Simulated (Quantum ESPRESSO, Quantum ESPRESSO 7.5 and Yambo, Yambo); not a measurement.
**Beyond one shot: GaN (honeycomb monolayer)**

Aim: iterate the self-energy on GaN (honeycomb monolayer) and follow the gap from cycle to cycle.

Program: Quantum ESPRESSO 7.5 and Yambo 5.3.0. Level of theory: PBE and many-body steps on it, plane waves. Results are calculated unless marked as measured.

### Step 1. The structure

The cell holds 2 atoms: 1 Ga and 1 N. Its edges and angles: a = 3.214 Å, b = 3.214 Å, c = 14.000 Å, α = 90.0°, β = 90.0°, γ = 120.0°. Vacuum lies along c.

Structure file:

```cif
data_structure
_symmetry_space_group_name_H-M 'P 1'
_symmetry_Int_Tables_number 1
_cell_length_a 3.2137
_cell_length_b 3.2137
_cell_length_c 14.0000
_cell_angle_alpha 90.000
_cell_angle_beta 90.000
_cell_angle_gamma 120.000
_cell_volume 125.22
loop_
_atom_site_label
_atom_site_type_symbol
_atom_site_fract_x
_atom_site_fract_y
_atom_site_fract_z
_atom_site_occupancy
Ga1 Ga 0.33333 0.66667 0.50005 1
N2 N 0.66667 0.33333 0.49995 1
```

The structure was relaxed with PBE. The runs that relaxed it are not among those shown.

### Step 2. Empty states on the mesh, 9×9×1 mesh, 71 bands

This step: Quantum ESPRESSO 7.5; DFT, PBE, plane waves, norm-conserving pseudopotentials.

The sums over transitions need many empty states on a uniform mesh; this step solves for them.

Contents of pw.in:

```
&control
  calculation = 'nscf'
  prefix = 'x'
  outdir = 'o'
  pseudo_dir = 'pseudo'
/
&system
  ibrav = 0
  nat = 2
  ntyp = 2
  ecutwfc = 104.0
  nbnd = 71
  force_symmorphic = .true.
/
&electrons
  conv_thr = 1e-9
  electron_maxstep = 80
  diago_full_acc = .true.
  diago_thr_init = 5e-6
/
ATOMIC_SPECIES
  Ga 69.723 Ga.upf
  N 14.007 N.upf
CELL_PARAMETERS angstrom
  3.2137349378 0.0000000000 0.0000000000
  -1.6068674689 2.7831760971 0.0000000000
  0.0000000000 0.0000000000 14.0000000000
ATOMIC_POSITIONS crystal
  Ga 0.3333333333 0.6666666667 0.5000451235
  N 0.6666666667 0.3333333333 0.4999548765
K_POINTS automatic
  9 9 1 0 0 0
```

Started as:

```
> OMP_NUM_THREADS=1 mpirun -n 4 pw.x -nk 4 -in pw.in > pw.out
```

What it wrote:

```text
Program PWSCF v.7.5 starts

     This program is part of the open-source Quantum ESPRESSO suite
     for quantum simulation of materials; please cite
         "P. Giannozzi et al., J. Phys.:Condens. Matter 21 395502 (2009);
         "P. Giannozzi et al., J. Phys.:Condens. Matter 29 465901 (2017);
         "P. Giannozzi et al., J. Chem. Phys. 152 154105 (2020);
     in publications or presentations arising from this work. More details at

     Atomic positions and unit cell read from directory:
     o/x.save/

     Message from routine setup:
[...]
25.1966  25.5569  26.1762  26.9342  27.0910  27.4937  27.6569  27.8550
    27.8981  28.0912  28.2108  28.3329  28.4362  28.9612  29.5466  29.8515
    30.6761  31.0092  31.3373  31.3814  31.7730  31.8041  32.3536

          k = 0.0000 0.3849 0.0000 ( 15145 PWs)   bands (ev):

     [... further k-points ...]

     highest occupied, lowest unoccupied level (ev):    -2.2617   -0.1006

     XML data file, pseudopotentials, collected wavefunctions

=------------------------------------------------------------------------------=
   JOB DONE.
=------------------------------------------------------------------------------=
```

Elapsed: 19 s, on 4 MPI ranks of Arm Neoverse V2, shared host; peak memory 0.69 GiB.

This step gave:

| Item | Value |
| --- | --- |
| gap | 2.161 eV |
| k of the valence top | 0.3333, 0.3333, 0 |
| k of the conduction bottom | 0, 0, 0 |
| least direct gap | 2.484 eV |
| k points computed | 12 |
| lowest point of the top converged band, above the valence top | 33.48 eV |

On this mesh the gap is 2.161 eV.

The density comes from a self-consistent run that is not shown.

### Step 3. Conversion and set-up

This step: Yambo 5.3.0; conversion and set-up on PBE, plane waves, norm-conserving pseudopotentials.

The states are converted to the many-body program's format and the q mesh is built.

Started as:

```
> (cd o/x.save; p2y > p2y.log; mv SAVE ../..); yambo > setup.log
```

What it wrote:

```text
 Yambo, version 5.3.0

 [02] CORE Variables Setup
 =========================

  [02.01] Unit cells
  ==================

  Cell kind             :  HCP
  Atoms in the cell     :  Ga  N
  number of Ga atoms    :  1
  number of N  atoms    :  1

  List of atomic masses
  Mass of Ga    :  69.72300
  Mass of N     :  14.00700

  List of atomic coordinates    : [cc]
  Ga1       : -0.30365E-09   3.5063       13.229      order 1
  N1       :   3.03654   1.75315  13.22689  order 2

  Alat factors          :   6.07308   5.25944  26.45617 [a.u.]
  Direct lattice volume :  845.0363 [a.u.]
[...]
K/Q-points units:
 rlu = crystal or reduced units; cc = cartesian coordinates; iku = interal k-units

 Q [ 1]         [rlu]:  0.000000  0.000000  0.000000
 Q [ 2]         [rlu]:  0.54576E-17  0.11111       0.0000
 Q [ 3]         [rlu]:  0.10915E-16  0.22222       0.0000
[...]
Q [ 8]         [rlu]:  0.111111  0.333333  0.000000
 Q [ 9]         [rlu]:  0.111111  0.444444  0.000000
 Q [10]         [rlu]:  0.222222  0.222222  0.000000
 Q [11]         [rlu]:  0.222222  0.333333  0.000000
 Q [12]         [rlu]:  0.333333  0.333333  0.000000

  [03.01] X indexes
  =================

   [03.01.01] Sigma indexes
   ========================

 [06] Game Over & Game summary
```

### Step 4. G0W0

Now the one-shot GW correction: screening in the RPA, then the self-energy of the levels asked for.

This step: G0W0 on PBE, plane waves, norm-conserving pseudopotentials.

Contents of gw1.in:

```
HF_and_locXC
gw0
dyson
ppa
em1d
rim_cut
rim_w
RandQpts= 3000000
RandGvec= 100 RL
CUTGeo= "slab z"
RandGvecW= 9 RL
EXXRLvcs= 104 Ry
VXCRLvcs= 416 Ry
Chimod= "HARTREE"
% BndsRnXp
 1 | 71 |
%
NGsBlkXp= 8 Ry
% LongDrXp
 1 | 1 | 0 |
%
% GbndRnge
 1 | 71 |
%
DysSolver= "n"
ExtendOut
PPAPntXp= 27.21138 eV
% QPkrange
 1 | 12 | 10 | 17 |
%
```

Started as:

```
> OMP_NUM_THREADS=1 mpirun -n 4 yambo -F gw1.in -J gw1 -C gw1 > gw1.log
```

What it wrote:

```text
 Yambo, version 5.3.0

 [02] CORE Variables Setup
 =========================

  [... cell, symmetries and grids as in the set-up ...]

  [02.05] Energies & Occupations
  ==============================

  [X] === General ===
  [X] Electronic Temperature                        :  0.000000  0.000000 [eV K]
  [X] Bosonic    Temperature                        :  0.000000  0.000000 [eV K]
  [X] Finite Temperature mode                       : no
  [X] El. density                                   :  0.20763E+24 [cm-3]
  [X] Fermi Level                                   : -2.261712 [eV]

  [X] === Gaps and Widths ===
  [X] Conduction Band Min                           :  2.161124 [eV]
  [X] Valence Band Max                              :  0.000000 [eV]
  [X] Filled Bands                                  :  13
  [X] Empty Bands                                   :   14   71
  [X] Direct Gap                                    :  2.483801 [eV]
  [X] Direct Gap localized at k                     :  1
  [X] Indirect Gap                                  :  2.161124 [eV]
  [X] Indirect Gap between kpts                     :  12   1
  [X] Last valence band width                       :  1.344845 [eV]
  [X] 1st conduction band width                     :  3.099751 [eV]

 [03] Transferred momenta grid and indexing
 ==========================================

 IBZ Q-points                                      :  12
 BZ  Q-points                                      :   81

 K/Q-points units:
 rlu = crystal or reduced units; cc = cartesian coordinates; iku = interal k-units

 Q [ 1]         [rlu]:  0.000000  0.000000  0.000000
 Q [ 2]         [rlu]:  0.54576E-17  0.11111       0.0000
 Q [ 3]         [rlu]:  0.10915E-16  0.22222       0.0000
 Q [ 4]         [rlu]:  0.16373E-16  0.33333       0.0000
 Q [ 5]         [rlu]:  0.21830E-16  0.44444       0.0000
 Q [ 6]         [rlu]:  0.111111  0.111111  0.000000
 Q [ 7]         [rlu]:  0.111111  0.222222  0.000000
 Q [ 8]         [rlu]:  0.111111  0.333333  0.000000
 Q [ 9]         [rlu]:  0.111111  0.444444  0.000000
 Q [10]         [rlu]:  0.222222  0.222222  0.000000
 Q [11]         [rlu]:  0.222222  0.333333  0.000000
 Q [12]         [rlu]:  0.333333  0.333333  0.000000

 [04] Coloumb potential Random Integration (RIM)
 ===============================================

 Performing RIM of v_slab

  [04.01] RIM initialization
  ==========================

  * Diagonal components only detected *

  8 x (sBL volume)        :  0.028991 [a.u.]
  sBZ random points       :  3000000
  Points outside the sBZ  :  24000829
  RL volume               :  0.293538 [a.u.]
  Integrated volume       :  0.293528 [a.u.]

  [04.02] RIM integrals
  =====================

  Gamma point sphere radius             :  0.031168 [a.u.]
  Points outside the sphere             :  2398884
  [Int_sBZ(q=0) 1/q^2]*(Vol_sBZ)^(-1/3) =:  7.241176
                                 should be <:  7.795600

  Summary of Coulomb integrals for non-metallic bands |Q|[au] RIM/Bare

  Q [1] 0.100000E-4 0.928880 * Q [2] 0.132739 0.898976
  Q [6] 0.229910 0.987561 * Q [3] 0.265478 0.998838
  Q [7] 0.351194 1.008689 * Q [4] 0.398216 1.009571
  Q [10] 0.459821 1.008976 * Q [8] 0.478596 1.008693
  Q [5] 0.530955 1.007716 * Q [11] 0.578595 1.006767
  Q [9] 0.608285 1.006258 * Q [12] 0.689731 1.004985
  Non-periodic chartesian directions : none
  Optical renormalization            :  26.45617 [au]
  Polarizability dimension           : length

 [05] Coloumb potential CutOffslab
 =================================

 Cut directionsZ
 Slab Cutoff:Z
 Symmetry test passed : yes

 [06] Dipoles
 ============

  [06.01] Setup: observables and procedures
  =========================================

 [07] Dynamic Dielectric Matrix (PPA)
 ====================================

 [WR./gw1//ndb.pp]---------------------------------------------------------------
  Brillouin Zone Q/K grids (IBZ/BZ)                :   12   81   12   81
  RL vectors                                       :  18211 [WF]
[...]
<13|nlXC|13> = -22.86317  0.25171E-16 <13|lXC|13> = -19.30445  0.18882E-15
 <14|nlXC|14> = -7.644959 -0.28559E-17 <14|lXC|14> = -11.29838  0.000000
 <15|nlXC|15> = -2.402748  0.71582E-18 <15|lXC|15> = -4.591214  0.18882E-15
[...]
Corrections @ K [2] :  [eV]
[...]
Corrections @ K [3] :  [eV]
[...]
Corrections @ K [4] :  [eV]
[...]
Corrections @ K [5] :  [eV]
[...]
[... 6 further k-points ...]
  Corrections @ K [12] :  [eV]
[...]
<15|nlXC|15> = -8.516424  0.49518E-18 <15|lXC|15> = -14.31521  0.000000
 <16|nlXC|16> = -2.393322  0.51742E-19 <16|lXC|16> = -5.891273 -0.11801E-16
 <17|nlXC|17> = -4.879831  0.26506E-18 <17|lXC|17> = -9.545050  0.47204E-16

  [08.01] Hartree-Fock occupations report
  =======================================

  [Hartree-Fock] === General ===
  [Hartree-Fock] Electronic Temperature             :  0.000000  0.000000 [eV K]
  [Hartree-Fock] Bosonic    Temperature             :  0.000000  0.000000 [eV K]
  [Hartree-Fock] Finite Temperature mode            : no
  [Hartree-Fock] El. density                        :  0.20763E+24 [cm-3]
  [Hartree-Fock] Fermi Level                        : -2.261712 [eV]

  [Hartree-Fock] === Gaps and Widths ===
  [Hartree-Fock] Conduction Band Min                :  5.814541 [eV]
  [Hartree-Fock] Valence Band Max                   : -3.881398 [eV]
  [Hartree-Fock] Filled Bands                       :  13
  [Hartree-Fock] Empty Bands                        :   14   71
  [Hartree-Fock] Direct Gap                         :  9.695939 [eV]
  [Hartree-Fock] Direct Gap localized at k          :  1
  [Hartree-Fock] Indirect Gap                       :  9.695939 [eV]
  [Hartree-Fock] Indirect Gap between kpts          :  1  1
  [Hartree-Fock] Last valence band width            :  1.718393 [eV]
  [Hartree-Fock] 1st conduction band width          :  3.659351 [eV]

 [09] Dyson equation: Newton solver
 ==================================

  [09.01] RIM-W interpolation
  ===========================

  [WARNING] RIM-W works only for 2D semiconductors with slab cutoff
  Found compatible q grid: 2D
  q_min[ 1 ]:  0.11111      0.25711E-11   0.0000     [rlu]
   0.111111  0.055556  0.000000 [iku]
  q_min[ 2 ]:  0.54576E-17  0.11111       0.0000     [rlu]
   0.54576E-17  0.11111       0.0000     [iku]
  G-vectors :   9
  G-vectors loaded:   61
  Number of interpolated frequencies:  2

  Evaluating coefficients q = 0
  Evaluating coefficients q = 0

  [09.02] RIM-W integrals
  =======================

  8 x (sBL volume)        :  0.028991 [a.u.]
  sBZ random points       :  3000000
  Points outside the sBZ  :  24000829
  RL volume               :  0.293538 [a.u.]
  Integrated volume       :  0.293528 [a.u.]

  [09.03] RIM integrals
  =====================

  Comparison between head Wc = W - v averages: < Wc > [au] RIM-W/RIM

   < -Wc [Q = 1] > 0.127396E-1 0.872799E-5 * < -Wc [Q = 2] > 0.003413 0.003308
   < -Wc [Q = 3] > 0.730478E-3 0.718781E-3 * < -Wc [Q = 4] > 0.255525E-3 0.252610E-3
   < -Wc [Q = 5] > 0.115309E-3 0.114393E-3 * < -Wc [Q = 6] > 0.001038 0.001020
   < -Wc [Q = 7] > 0.359231E-3 0.355000E-3 * < -Wc [Q = 8] > 0.155641E-3 0.154411E-3
   < -Wc [Q = 9] > 0.788560E-4 0.784091E-4 * < -Wc [Q = 10] > 0.175267E-3 0.173975E-3
   < -Wc [Q = 11] > 0.925214E-4 0.920699E-4 * < -Wc [Q = 12] > 0.560759E-4 0.559019E-4

  Comparison between head Wc = W - v averages: < Wc > [au] RIM-W/RIM

   < -Wc [G = 1,G`=0] > 0.127396E-1 0.872799E-5 * < -Wc [G = 2,G`=0] >-0.958204E-3  0.00000
   < -Wc [G = 3,G`=0] >-0.958204E-3  0.00000 * < -Wc [G = 4,G`=0] > 0.557881E-4  0.00000
   < -Wc [G = 5,G`=0] > 0.557881E-4  0.00000 * < -Wc [G = 6,G`=0] >-0.324247E-4  0.00000
   < -Wc [G = 7,G`=0] >-0.324247E-4  0.00000 * < -Wc [G = 8,G`=0] > 0.914876E-6  0.00000
   < -Wc [G = 9,G`=0] > 0.914876E-6  0.00000

 [10] G0W0 (W PPA)
 =================

 [  GW  ] Bands range     :    1   71
 [GW/PPA] G damping       :  0.100000 [eV]

 QP @ state[ 1 ] K range:   1  12
 QP @ state[ 1 ] b range:  10  17

  Sc/G bands                                       :    1   71
  Sc/G damping                                     :  0.100000 ev
  Sc bands terminator                              : no
  Sx RL components                                 :  15037

  QP @ state[ 1 ] K range                          :   1  12
  QP @ state[ 1 ] b range                          :  10  17
  GF energies kind                                 : Perdew, Burke & Ernzerhof(X)+Perdew, Burke & Ernzerhof(C)
  GF WF`s kind                                     : Perdew, Burke & Ernzerhof(X)+Perdew, Burke & Ernzerhof(C)
  Xs energies kind                                 : Perdew, Burke & Ernzerhof(X)+Perdew, Burke & Ernzerhof(C)
  Xs WF`s kind                                     : Perdew, Burke & Ernzerhof(X)+Perdew, Burke & Ernzerhof(C)

 [14] Game Over & Game summary
```

Numbers from this step:

| Property | Result |
| --- | --- |
| G0W0 gap on the mesh | 4.100 eV |
| starting gap on the mesh | 2.161 eV |
| k of the valence top | 0.3333, 0.3333, 0 |
| k of the conduction bottom | 0, 0, 0 |
| least direct G0W0 gap on the computed points | 4.323 eV |
| Z at the valence top | 0.7714 |
| Z at the conduction bottom | 0.8316 |

The gap on the mesh goes from 2.16 eV to 4.10 eV, a correction of +1.94 eV.

### Step 5. evGW0, cycle 1

This step: evGW0 on PBE, plane waves, norm-conserving pseudopotentials.

gw2.in, as its differences from gw1.in of step 4:

```diff
@@ -30 +30,2 @@
 %
+GfnQPdb= "E < ./gw1/ndb.QP"
```

Started as:

```
> OMP_NUM_THREADS=1 mpirun -n 4 yambo -F gw2.in -J gw2,gw1_W -C gw2 > gw2.log
```

What it wrote:

```text
 Yambo, version 5.3.0

 [02] CORE Variables Setup
 =========================

  [... cell, symmetries and grids as in the set-up ...]

  [02.05] Energies & Occupations
  ==============================

  [X] === General ===
  [X] Electronic Temperature                        :  0.000000  0.000000 [eV K]
  [X] Bosonic    Temperature                        :  0.000000  0.000000 [eV K]
  [X] Finite Temperature mode                       : no
  [X] El. density                                   :  0.20763E+24 [cm-3]
  [X] Fermi Level                                   : -2.261712 [eV]

  [X] === Gaps and Widths ===
  [X] Conduction Band Min                           :  2.161124 [eV]
  [X] Valence Band Max                              :  0.000000 [eV]
  [X] Filled Bands                                  :  13
  [X] Empty Bands                                   :   14   71
  [X] Direct Gap                                    :  2.483801 [eV]
  [X] Direct Gap localized at k                     :  1
  [X] Indirect Gap                                  :  2.161124 [eV]
  [X] Indirect Gap between kpts                     :  12   1
  [X] Last valence band width                       :  1.344845 [eV]
  [X] 1st conduction band width                     :  3.099751 [eV]

 [03] Transferred momenta grid and indexing
 ==========================================

 IBZ Q-points                                      :  12
 BZ  Q-points                                      :   81

 K/Q-points units:
 rlu = crystal or reduced units; cc = cartesian coordinates; iku = interal k-units

 Q [ 1]         [rlu]:  0.000000  0.000000  0.000000
 Q [ 2]         [rlu]:  0.54576E-17  0.11111       0.0000
 Q [ 3]         [rlu]:  0.10915E-16  0.22222       0.0000
[...]
[G+QP] Direct Gap                                 :  4.322812 [eV]
  [G+QP] Direct Gap localized at k                  :  1
  [G+QP] Indirect Gap                               :  4.099613 [eV]
  [G+QP] Indirect Gap between kpts                  :  12   1
  [G+QP] Last valence band width                    :  1.715341 [eV]
  [G+QP] 1st conduction band width                  :  3.201019 [eV]

  [coarse-grid] Minimum Bare Gap        [ev]:  2.161124
  [coarse-grid] Minimum Gap Correction  [ev]:  1.938489

  Eqp @ K [ 1]
  -161.8512 -105.8916 -105.6123 -105.6123  -17.3148  -15.2597  -15.2597  -14.9532
  -14.95322 -14.45810  -3.14814  -0.22322  -0.22320   4.09961   6.25670   5.79464
    7.46732   8.62815  11.04042  11.28061  12.22305  12.22305  15.37059  15.47868
[...]
Eqp @ K [ 2]
[...]
Eqp @ K [ 3]
[...]
Eqp @ K [ 8]
[...]
Eqp @ K [ 9]
[...]
11.36279  11.54603  12.41151  12.53409  12.72978  13.04995  13.19788  13.65282
   13.82659  14.14248  14.85178  14.91148  16.07591  16.73397  16.77412  17.01764

 [08] Dipoles
 ============

  [08.01] Setup: observables and procedures
  =========================================

 [09] Dynamic Dielectric Matrix (PPA)
 ====================================

  Sc/G bands                                       :    1   71
  Sc/G damping                                     :  0.100000 ev
  Sc bands terminator                              : no
  Sx RL components                                 :  15037

  QP @ state[ 1 ] K range                          :   1  12
  QP @ state[ 1 ] b range                          :  10  17
  GF energies kind                                 : Perdew, Burke & Ernzerhof(X)+Perdew, Burke & Ernzerhof(C)+ E < ./gw1/ndb.QP + @E Fit
  GF WF`s kind                                     : Perdew, Burke & Ernzerhof(X)+Perdew, Burke & Ernzerhof(C)
  Xs energies kind                                 : Perdew, Burke & Ernzerhof(X)+Perdew, Burke & Ernzerhof(C)
  Xs WF`s kind                                     : Perdew, Burke & Ernzerhof(X)+Perdew, Burke & Ernzerhof(C)

 [16] Game Over & Game summary
```

This step gave:

| Property | Result |
| --- | --- |
| quasiparticle gap on the mesh | 4.330 eV |
| gap of the density functional on the mesh | 2.161 eV |
| k of the valence top | 0.3333, 0.3333, 0 |
| k of the conduction bottom | 0, 0, 0 |
| least direct quasiparticle gap on the computed points | 4.545 eV |
| Z at the valence top | 0.7769 |
| Z at the conduction bottom | 0.8545 |

Against G0W0 in Yambo (9×9×1 mesh, 71 bands, screening to 108.8 eV, Godby-Needs plasmon pole), the gap moves by +0.230 eV.

The program's own table gives 4.612 eV, which is too large where the input levels are shifted: this version takes Σc at the unshifted level E₀, yet steps from the shifted one. The value above is the Newton step from E₀, E₀ + Z(Σc + Σx − Vxc), rebuilt from the printed columns.

(Continued in part 2 of 2.)

[Paths, hosts, dates, memory and timing lines, banners, echoed tables and standing remarks are left out of the program output.]

[Logs are printed without paths, hosts, clocks, repeated set-up lines and the standing remarks that a program may print on its own settings, such as how far it seeks lower states.]

[Runs of the session that timed out or met a known fault of the program may be left out.]

[Hosts, paths, dates, database ids (printed as entryN), source tags and the programs' standing remarks are cut or masked in the printed files.]
